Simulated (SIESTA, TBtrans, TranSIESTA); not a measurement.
# Transport through B chain with one bond drawn out by 0.9 Å, part 3 of 4

How does B chain with one bond drawn out by 0.9 Å carry current as the voltage rises? The current runs along the third cell vector; the first and last atoms are layers of the leads.

SIESTA 5.4.2, TranSIESTA 5.4.2 and TBtrans 5.4.2; PBE, numerical atomic orbitals (SZP), PseudoDojo norm-conserving files converted to PSML; Green functions with half-infinite leads (the session's first sound run).

So far, transmission at the Fermi level: step 4 (T(E) at 0 V, case first run) 0.719. Also open channels of the lead: step 4 2.00.

## Step 6: Transmission and current under bias, bias 0.1 V

This step: PBE, numerical atomic orbitals (SZP), PseudoDojo norm-conserving files converted to PSML; open system by non-equilibrium Green functions (TBtrans 5.4.2).

The transmission is formed anew from the Hamiltonian under bias, and the current is its integral weighted by the difference of the leads' Fermi functions.

Contents of TBT.fdf:

```
TS.Voltage 0.1 eV
%block TBT.k
  1 0 0 0.0
  0 1 0 0.0
  0 0 1 0.0
%endblock TBT.k
%block TBT.Contour.line
  from -2.0125 eV to 2.0125 eV
  delta 0.025 eV
  method mid-rule
%endblock TBT.Contour.line
TBT.T.Bulk true
TBT.DOS.Gf true
TBT.T.Eig 3
TBT.Elecs.Eta 0.0001 eV
TBT.DOS.A true
TBT.Current.Orb true
%include DEV.fdf
```

The run is started by

```bash
> OMP_NUM_THREADS=1 mpirun -n 2 tbtrans TBT.fdf > main.tbt0.1.out
```

The program printed:

```text
[set-up: chosen lines alone; mixer, timer, moment and ruler lines and repeats of a warning are left out throughout]
                           *  WELCOME TO TBtrans  *
reinit: Reading from file TBT.fdf
reinit: System Label: DEV
tbt: Number of transport k-points = 1
tbt: Electronic temperature (reference)             =  300.0000 K
tbt: Voltage                                        =    0.1000 Volts
tbt:           >> Electrodes <<
tbt: >> Left
tbt:   Chemical shift                               =    0.050000 eV
tbt:   Electronic temperature                       =  300.000000 K
tbt:   Electrode self-energy imaginary Eta          =  0.1000E-03 eV
tbt: >> Right
tbt:   Chemical shift                               =   -0.050000 eV
tbt:   Electronic temperature                       =  300.000000 K
tbt:   Electrode self-energy imaginary Eta          =  0.1000E-03 eV
ts:              >> TBtrans contour <<
 Left principal cell is perfect!
 Right principal cell is perfect!
Region (4): [A]-device
  [ 6 -- 9 ]
  [ 1 -- 5 ]
  [ 6 -- 9 ]
  [ 10 -- 14 ]
  [ 6 -- 9 ]
Region (2): [TRI] device region
tbt: [memory] sum of electrode and sparse: 442.688 kB
tbt: Estimated file size of DEV.TBT.nc: 929.734 kB
[...]
Currents (ensure entire Fermi function window):
Left -> Right, V [V] / I [A]: 0.100000     V / 0.278383E-05 A
Left -> Right, V [V] / P [W]: 0.100000     V / -.140077E-06 W
```

The job ended after 1.5 s (2 MPI ranks of Arm Neoverse V1, shared host; peak memory 0.18 GiB).

This step gave:

* transmission at the Fermi level: 0.7192
* current: 5.57e-6 A, both spins

One spin; bias 0.1 V; set to 0 where a lead has no channel. The transmission by energy, zero at the mean Fermi level:

energy (eV), transmission and a bar:
```
   -2.000      0.000 
   -1.900      0.000 
   -1.800      0.000 
   -1.700      0.000 
   -1.600      0.000 
   -1.500      0.000 
   -1.400      0.000 
   -1.300      0.000 
   -1.200      0.000 
   -1.100      0.000 
   -1.000      0.000 
   -0.900      0.000 
   -0.800      0.213 #########
   -0.700      0.445 ##################
   -0.600      0.572 ########################
   -0.500      0.647 ###########################
   -0.400      0.691 #############################
   -0.300      0.715 ##############################
   -0.200      0.724 ##############################
   -0.150      0.725 ##############################
   -0.100      0.725 ##############################
    0.000      0.719 ##############################
    0.100      0.710 #############################
    0.200      0.698 #############################
    0.300      0.684 ############################
    0.400      0.671 ############################
    0.500      0.657 ###########################
    0.600      0.643 ###########################
    0.700      0.630 ##########################
    0.800      0.618 ##########################
    0.900      0.606 #########################
    1.000      0.596 #########################
    1.100      0.586 ########################
    1.200      0.578 ########################
    1.300      0.570 ########################
    1.400      0.563 #######################
    1.500      0.557 #######################
    1.600      0.552 #######################
    1.700      0.548 #######################
    1.800      0.545 #######################
    1.900      0.542 ######################
    2.000      0.540 ######################
```

The current is 5.57 μA for both spins, so I/V is 0.719 G0. TBtrans prints one spin, half of that. By hand: Landauer's sum over the window from -0.05 to 0.05 eV: T at five even points is 0.723, 0.721, 0.719, 0.717, 0.715, Simpson's rule gives a mean of 0.719, and I ≈ 77.48 µS × 0.719 × 0.1 V = 5.57 μA, with sharp Fermi edges.

## Step 7: The open system under bias, bias 0.2 V

This step: PBE, numerical atomic orbitals (SZP), PseudoDojo norm-conserving files converted to PSML; open system by non-equilibrium Green functions (TranSIESTA 5.4.2).

The bias moves on to 0.2 V from the last converged density.

Contents of DEV.fdf:

```
SystemLabel DEV
NumberOfAtoms 14
NumberOfSpecies 1
%block ChemicalSpeciesLabel
  1 5 B
%endblock ChemicalSpeciesLabel
LatticeConstant 1.0 Ang
%block LatticeVectors
  9.000000 0.000000 0.000000
  0.000000 9.000000 0.000000
  0.000000 0.000000 22.600000
%endblock LatticeVectors
AtomicCoordinatesFormat Ang
%block AtomicCoordinatesAndAtomicSpecies
  4.500000 4.500000 0.775000 1
  4.500000 4.500000 2.325000 1
  4.500000 4.500000 3.875000 1
  4.500000 4.500000 5.425000 1
  4.500000 4.500000 6.975000 1
  4.500000 4.500000 8.525000 1
  4.500000 4.500000 10.075000 1
  4.500000 4.500000 12.525000 1
  4.500000 4.500000 14.075000 1
  4.500000 4.500000 15.625000 1
  4.500000 4.500000 17.175000 1
  4.500000 4.500000 18.725000 1
  4.500000 4.500000 20.275000 1
  4.500000 4.500000 21.825000 1
%endblock AtomicCoordinatesAndAtomicSpecies
XC.Functional GGA
XC.Authors PBE
PAO.BasisSize SZP
PAO.EnergyShift 0.01 Ry
PAO.SplitNorm 0.15
Mesh.Cutoff 250 Ry
ElectronicTemperature 300 K
Spin non-polarized
MaxSCFIterations 120
SCF.MustConverge true
SCF.DM.Tolerance 0.002
SCF.H.Tolerance 0.03 eV
TS.SCF.DM.Tolerance 0.0001
TS.SCF.H.Tolerance 3.675e-04 Ry
SCF.Mixer.Method Pulay
SCF.Mixer.Weight 0.1
SCF.Mixer.History 4
WriteMullikenPop 1
%block kgrid.MonkhorstPack
  1 0 0 0.0
  0 1 0 0.0
  0 0 7 0.0
%endblock kgrid.MonkhorstPack
%block TS.Elecs
  Left
  Right
%endblock TS.Elecs
%block TS.Elec.Left
  HS ELEC.TSHS
  chemical-potential Left
  semi-inf-direction -A3
  electrode-position 1
  bulk true
  Eta 0.0001 eV
  Out-of-core true
  tbt.Out-of-core false
%endblock TS.Elec.Left
%block TS.Elec.Right
  HS ELEC.TSHS
  chemical-potential Right
  semi-inf-direction +A3
  electrode-position end -1
  bulk true
  Eta 0.0001 eV
  Out-of-core true
  tbt.Out-of-core false
%endblock TS.Elec.Right
%block TS.ChemPots
  Left
  Right
%endblock TS.ChemPots
%block TS.ChemPot.Left
  mu V/2
  contour.eq
    begin
      C-Left
      T-Left
    end
%endblock TS.ChemPot.Left
%block TS.Contour.C-Left
  part circle
  from -30.0 eV + V/2 to -10 kT + V/2
  points 25
  method g-legendre
%endblock TS.Contour.C-Left
%block TS.Contour.T-Left
  part tail
  from prev to inf
  points 10
  method g-fermi
%endblock TS.Contour.T-Left
%block TS.ChemPot.Right
  mu -V/2
  contour.eq
    begin
      C-Right
      T-Right
    end
%endblock TS.ChemPot.Right
%block TS.Contour.C-Right
  part circle
  from -30.0 eV - V/2 to -10 kT - V/2
  points 25
  method g-legendre
%endblock TS.Contour.C-Right
%block TS.Contour.T-Right
  part tail
  from prev to inf
  points 10
  method g-fermi
%endblock TS.Contour.T-Right
TS.Elecs.Neglect.Principal true
TS.Contours.Eq.Pole 2.5 eV
%block TS.Contours.nEq
  neq
%endblock TS.Contours.nEq
%block TS.Contour.nEq.neq
  part line
  from -|V|/2 - 5 kT to |V|/2 + 5 kT
  delta 0.02 eV
  method mid-rule
%endblock TS.Contour.nEq.neq
SaveElectrostaticPotential true
DM.UseSaveDM true
SolutionMethod transiesta
TS.Voltage 0.2 eV
TS.SCF.dQ.Converge false
TS.Contours.nEq.Eta 0.005 eV
```

The run is started by

```bash
> OMP_NUM_THREADS=1 mpirun -n 2 siesta DEV.fdf > main.scf0.2.out
```

The program printed:

```text
[...]
initatomlists: Number of atoms, orbitals, and projectors:     14   126   112
siesta: k-grid: Number of k-points = 4
ts: Voltage                                         =    0.2000 Volts
Attempting to read DM, EDM from TSDE file... Succeeded...
InitMesh: MESH = 90 x 90 x 216 = 1749600
[...]
iscf     Eharris(eV)        E_KS(eV)     FreeEng(eV)     dDmax    Ef(eV) dHmax(eV)
[...]
ts-scf:    6    -1563.457662    -1563.449596    -1563.449596  0.000104 -6.560800  0.001838
ts-q:    10.808    13.944     1.139    13.944     1.140 -0.856E-04
[...]
ts-q:    10.808    13.944     1.139    13.944     1.140 -0.533E-04
ts-scf:    9    -1563.450051    -1563.450205    -1563.450205  0.000014 -6.560800  0.000217
[...]
SCF Convergence by DM+H criterion
max |DM_out - DM_in|         :     0.0000143025
max |H_out - H_in|      (eV) :     0.0002169732
     Q(TS) - Q(dev)          :    -0.0000533191
SCF cycle converged after 9 iterations
Total charge                  [Q]  :     41.99995
Excess charge                [dQ]  : -5.33191E-05
siesta:         Total =   -1080.134016
siesta:         Fermi =      -6.560800
dhscf: Vacuum level (max, mean) =    0.051369   -0.127410 eV
Job completed
```

The job ended after 12 s (2 MPI ranks; peak memory 0.56 GiB).

Electrostatic, mean over the points within 1.5 Å of the atoms' projections. Potential energy less that at 0 V, bias 0.2 V against z:

```
z (Å)  potential energy less that at 0 V, bias 0.2 V (eV)
  0.0                                              0.1000
  0.5                                              0.0976
  1.0                                              0.0952
  1.5                                              0.0929
  2.0                                              0.0905
  2.5                                              0.0883
  3.0                                              0.0861
  3.5                                              0.0840
  4.0                                              0.0822
  4.5                                              0.0807
  5.0                                              0.0797
  5.5                                              0.0797
  6.0                                              0.0806
  6.5                                              0.0813
  7.0                                              0.0805
  7.5                                              0.0820
  8.0                                              0.0876
  8.5                                              0.0900
  9.0                                              0.0890
  9.5                                              0.0966
 10.0                                              0.0851
 10.5                                              0.0319
 11.0                                             0.00234
 11.5                                            -0.00274
 12.0                                             -0.0234
 12.5                                             -0.0758
 13.0                                             -0.0970
 13.5                                             -0.0903
 14.0                                             -0.0901
 14.5                                             -0.0895
 15.0                                             -0.0843
 15.5                                             -0.0821
 16.0                                             -0.0827
 16.5                                             -0.0822
 17.0                                             -0.0811
 17.5                                             -0.0809
 18.0                                             -0.0817
 18.5                                             -0.0830
 19.0                                             -0.0848
 19.5                                             -0.0867
 20.0                                             -0.0888
 20.5                                             -0.0911
 21.0                                             -0.0934
 21.5                                             -0.0957
 22.0                                             -0.0981
```

The open region is not held to a fixed charge; it ends 5.3e-5 electron under neutrality, which is small.

## Step 8: Transmission and current under bias, bias 0.2 V

This step: PBE, numerical atomic orbitals (SZP), PseudoDojo norm-conserving files converted to PSML; open system by non-equilibrium Green functions (TBtrans 5.4.2).

TBT.fdf: that of step 6 with these lines changed.

```diff
@@ -1,2 +1,2 @@
-TS.Voltage 0.1 eV
+TS.Voltage 0.2 eV
 %block TBT.k
```

The run is started by

```bash
> OMP_NUM_THREADS=1 mpirun -n 2 tbtrans TBT.fdf > main.tbt0.2.out
```

The program printed:

```text
[set-up: chosen lines alone; mixer, timer, moment and ruler lines and repeats of a warning are left out throughout]
                           *  WELCOME TO TBtrans  *
reinit: Reading from file TBT.fdf
reinit: System Label: DEV
tbt: Number of transport k-points = 1
tbt: Electronic temperature (reference)             =  300.0000 K
tbt: Voltage                                        =    0.2000 Volts
tbt:           >> Electrodes <<
tbt: >> Left
tbt:   Chemical shift                               =    0.100000 eV
tbt:   Electronic temperature                       =  300.000000 K
[...]
tbt:   Electronic temperature                       =  300.000000 K
tbt:   Electrode self-energy imaginary Eta          =  0.1000E-03 eV
ts:              >> TBtrans contour <<
 Left principal cell is perfect!
 Right principal cell is perfect!
Region (4): [A]-device
  [ 6 -- 9 ]
  [ 1 -- 5 ]
  [ 6 -- 9 ]
  [ 10 -- 14 ]
  [ 6 -- 9 ]
Region (2): [TRI] device region
tbt: [memory] sum of electrode and sparse: 442.688 kB
tbt: Estimated file size of DEV.TBT.nc: 929.734 kB
[...]
Currents (ensure entire Fermi function window):
Left -> Right, V [V] / I [A]: 0.200000     V / 0.557149E-05 A
Left -> Right, V [V] / P [W]: 0.200000     V / -.560507E-06 W
```

Elapsed: 1.5 s, on 2 MPI ranks; peak memory 0.18 GiB.

One spin; bias 0.2 V; set to 0 where a lead has no channel. The transmission by energy, zero at the mean Fermi level:

```csv
energy (eV),transmission
-2.000,0
-1.800,0
-1.600,0
-1.400,0
-1.200,0
-1.000,0
-0.800,0
-0.600,0.565
-0.400,0.694
-0.200,0.726
-0.150,0.727
0.000,0.720
0.200,0.698
0.400,0.670
0.600,0.643
0.800,0.618
1.000,0.596
1.200,0.578
1.400,0.563
1.600,0.552
1.800,0.545
2.000,0.540
```

The current is 11.1 μA for both spins, so I/V is 0.719 G0. TBtrans prints one spin, half of that.

## Step 9: The open system under bias, bias 0.4 V

This step: PBE, numerical atomic orbitals (SZP), PseudoDojo norm-conserving files converted to PSML; open system by non-equilibrium Green functions (TranSIESTA 5.4.2).

The bias moves on to 0.4 V from the last converged density.

DEV.fdf: that of step 7 with these lines changed.

```diff
@@ -134,3 +134,3 @@
 SolutionMethod transiesta
-TS.Voltage 0.2 eV
+TS.Voltage 0.4 eV
 TS.SCF.dQ.Converge false
```

The run is started by

```bash
> OMP_NUM_THREADS=1 mpirun -n 2 siesta DEV.fdf > main.scf0.4.out
```

The program printed:

```text
[...]
initatomlists: Number of atoms, orbitals, and projectors:     14   126   112
siesta: k-grid: Number of k-points = 4
ts: Voltage                                         =    0.4000 Volts
Attempting to read DM, EDM from TSDE file... Succeeded...
InitMesh: MESH = 90 x 90 x 216 = 1749600
[...]
iscf     Eharris(eV)        E_KS(eV)     FreeEng(eV)     dDmax    Ef(eV) dHmax(eV)
[...]
ts-scf:    6    -1563.439485    -1563.414171    -1563.414171  0.000361 -6.560800  0.003873
ts-q:    10.810    13.944     1.136    13.944     1.140 -0.131E-02
[...]
ts-q:    10.810    13.944     1.136    13.944     1.140 -0.111E-02
ts-scf:    9    -1563.415816    -1563.416265    -1563.416265  0.000026 -6.560800  0.000585
[...]
SCF Convergence by DM+H criterion
max |DM_out - DM_in|         :     0.0000262007
max |H_out - H_in|      (eV) :     0.0005846599
     Q(TS) - Q(dev)          :    -0.0011130262
SCF cycle converged after 9 iterations
Total charge                  [Q]  :     41.99889
Excess charge                [dQ]  : -1.11303E-03
siesta:         Total =   -1080.100076
siesta:         Fermi =      -6.560800
dhscf: Vacuum level (max, mean) =    0.151366   -0.128690 eV
Job completed
```

Elapsed: 12 s, on 2 MPI ranks; peak memory 0.59 GiB.

Electrostatic, mean over the points within 1.5 Å of the atoms' projections. The potential energy less that at 0 V, bias 0.4 V by z:

| z (Å) | potential energy less that at 0 V, bias 0.4 V (eV) |
| --- | --- |
| 0.0 | 0.200 |
| 0.5 | 0.195 |
| 1.0 | 0.190 |
| 1.5 | 0.185 |
| 2.0 | 0.181 |
| 2.5 | 0.176 |
| 3.0 | 0.171 |
| 3.5 | 0.167 |
| 4.0 | 0.163 |
| 4.5 | 0.160 |
| 5.0 | 0.157 |
| 5.5 | 0.157 |
| 6.0 | 0.158 |
| 6.5 | 0.159 |
| 7.0 | 0.156 |
| 7.5 | 0.159 |
| 8.0 | 0.170 |
| 8.5 | 0.175 |
| 9.0 | 0.174 |
| 9.5 | 0.190 |
| 10.0 | 0.168 |
| 10.5 | 0.0612 |
| 11.0 | 6.6e-4 |
| 11.5 | -0.00967 |
| 12.0 | -0.0496 |
| 12.5 | -0.153 |
| 13.0 | -0.195 |
| 13.5 | -0.182 |
| 14.0 | -0.182 |
| 14.5 | -0.181 |
| 15.0 | -0.171 |
| 15.5 | -0.167 |
| 16.0 | -0.167 |
| 16.5 | -0.166 |
| 17.0 | -0.164 |
| 17.5 | -0.163 |
| 18.0 | -0.164 |
| 18.5 | -0.167 |
| 19.0 | -0.170 |
| 19.5 | -0.174 |
| 20.0 | -0.178 |
| 20.5 | -0.182 |
| 21.0 | -0.187 |
| 21.5 | -0.191 |
| 22.0 | -0.196 |

The open region is not held to a fixed charge; it ends 0.0011 electron under neutrality, which is small.

## Step 10: Transmission and current under bias, bias 0.4 V

This step: PBE, numerical atomic orbitals (SZP), PseudoDojo norm-conserving files converted to PSML; open system by non-equilibrium Green functions (TBtrans 5.4.2).

TBT.fdf: that of step 8 with these lines changed.

```diff
@@ -1,2 +1,2 @@
-TS.Voltage 0.2 eV
+TS.Voltage 0.4 eV
 %block TBT.k
```

The run is started by

```bash
> OMP_NUM_THREADS=1 mpirun -n 2 tbtrans TBT.fdf > main.tbt0.4.out
```

The program printed:

```text
[set-up: chosen lines alone; mixer, timer, moment and ruler lines and repeats of a warning are left out throughout]
                           *  WELCOME TO TBtrans  *
reinit: Reading from file TBT.fdf
reinit: System Label: DEV
tbt: Number of transport k-points = 1
tbt: Electronic temperature (reference)             =  300.0000 K
tbt: Voltage                                        =    0.4000 Volts
tbt:           >> Electrodes <<
tbt: >> Left
tbt:   Chemical shift                               =    0.200000 eV
tbt:   Electronic temperature                       =  300.000000 K
[...]
tbt:   Electronic temperature                       =  300.000000 K
tbt:   Electrode self-energy imaginary Eta          =  0.1000E-03 eV
ts:              >> TBtrans contour <<
 Left principal cell is perfect!
 Right principal cell is perfect!
Region (4): [A]-device
  [ 6 -- 9 ]
  [ 1 -- 5 ]
  [ 6 -- 9 ]
  [ 10 -- 14 ]
  [ 6 -- 9 ]
Region (2): [TRI] device region
tbt: [memory] sum of electrode and sparse: 442.688 kB
tbt: Estimated file size of DEV.TBT.nc: 929.734 kB
[...]
Currents (ensure entire Fermi function window):
Left -> Right, V [V] / I [A]: 0.400000     V / 0.111834E-04 A
Left -> Right, V [V] / P [W]: 0.400000     V / -.225890E-05 W
```

Run time: 1.5 s. Hardware: 2 MPI ranks; peak memory 0.19 GiB.

One spin; bias 0.4 V; set to 0 where a lead has no channel. Table of transmission by energy, zero at the mean Fermi level:

```csv
energy (eV),transmission
-2.000,0
-1.900,0
-1.800,0
-1.700,0
-1.600,0
-1.500,0
-1.400,0
-1.300,0
-1.200,0
-1.100,0
-1.000,0
-0.900,0
-0.800,0
-0.700,0
-0.600,0.516
-0.500,0.648
-0.400,0.704
-0.300,0.728
-0.200,0.735
-0.175,0.735
-0.100,0.733
0.000,0.724
0.100,0.713
0.200,0.699
0.300,0.685
0.400,0.670
0.500,0.656
0.600,0.642
0.700,0.629
0.800,0.616
0.900,0.605
1.000,0.595
1.100,0.586
1.200,0.577
1.300,0.570
1.400,0.563
1.500,0.557
1.600,0.553
1.700,0.548
1.800,0.545
1.900,0.543
2.000,0.541
```

The current is 22.4 μA for both spins, so I/V is 0.722 G0. TBtrans prints one spin, half of that.

(Continued in part 4 of 4.)

[Logs are printed without paths, hosts, clocks, repeated set-up lines and the standing remarks that a program may print on its own settings, such as how far it seeks lower states.]

[Hosts, paths, dates, database ids (printed as entryN), source tags and the programs' standing remarks are cut or masked in the printed files.]

[The hand estimate by Mott's formula is printed only where it lies within 25 % of the full integral.]
